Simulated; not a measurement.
**Rh (111), fcc: biaxial strain and the free axis**

A thin film takes the in-plane lattice of its substrate and is free along the normal. How do the free axis and the stress follow the misfit? The strained cell has c along the film normal; unstrained it is a = 2.6729 Å, b = 2.6729 Å, c = 6.5473 Å, α = 90.00°, β = 90.00°, γ = 120.00°, with 3 atoms.

Calculated with an electronic-structure code, PBEsol, PAW files of the set soft_1, cutoff 600 eV, Fermi–Dirac smearing 0.05 eV, k-mesh 19×19×7, no spin polarisation, no spin-orbit coupling.

Relaxed positions at 0 %:

```
atom       x       y       z
  Rh  0.0000  0.0000  0.0000
  Rh  0.3333  0.6667  0.3333
  Rh  0.6667  0.3333  0.6667
```

```csv
ε∥ (%),a (Å),c (Å),ε⊥ (%),"σ (GPa, tension positive)"
−3,2.5927,6.6560,1.660,−23.61
−2,2.6195,6.6173,1.069,−14.89
−1,2.6462,6.5808,0.512,−7.07
0,2.6729,6.5461,−0.018,−0.09
2,2.7264,6.4796,−1.034,11.49
3,2.7531,6.4466,−1.539,16.18
```

**Question.** A film of this kind shows the reflection with d = c/6 at 2θ = 90.418° (Cu Kα1, λ = 1.5406 Å). What are its in-plane strain and stress?

Least squares with y = y0 + y1 ε + y2 ε² (ε in %) gives ε⊥ = −0.021 + (−0.5306) ε + (0.0092) ε² and σ = −0.07 + (6.619) ε + (−0.405) ε² GPa. The linear terms put the ratio of free to applied strain at −0.531 and the biaxial modulus at 662 GPa.

Bragg's law gives c = 6λ/(2 sin θ) = 6.5125 Å, so ε⊥ = −0.532 %. Solving the quadratic for the root near zero gives ε∥ = 0.98 % and σ = 6.01 GPa. The run was made at +1 % and its stress is 6.07 GPa.

The negative ε² term means that the crystal stiffens in compression and softens in tension.

Measured cost of this study's runs, whether or not they are used above (cell relaxation, PBEsol, Rh, cutoff 600 eV), all on 4 threads of Arm Neoverse N1, shared host:

| atoms | k-mesh | runs | wall time |
| --- | --- | --- | --- |
| 1 | 20×20×20 | 1 | 9 s |
| 3 | 19×19×7 | 7 | 36 to 42 s each |

[Logs are printed without paths, hosts, clocks, repeated set-up lines and the standing remarks that a program may print on its own settings, such as how far it seeks lower states.]
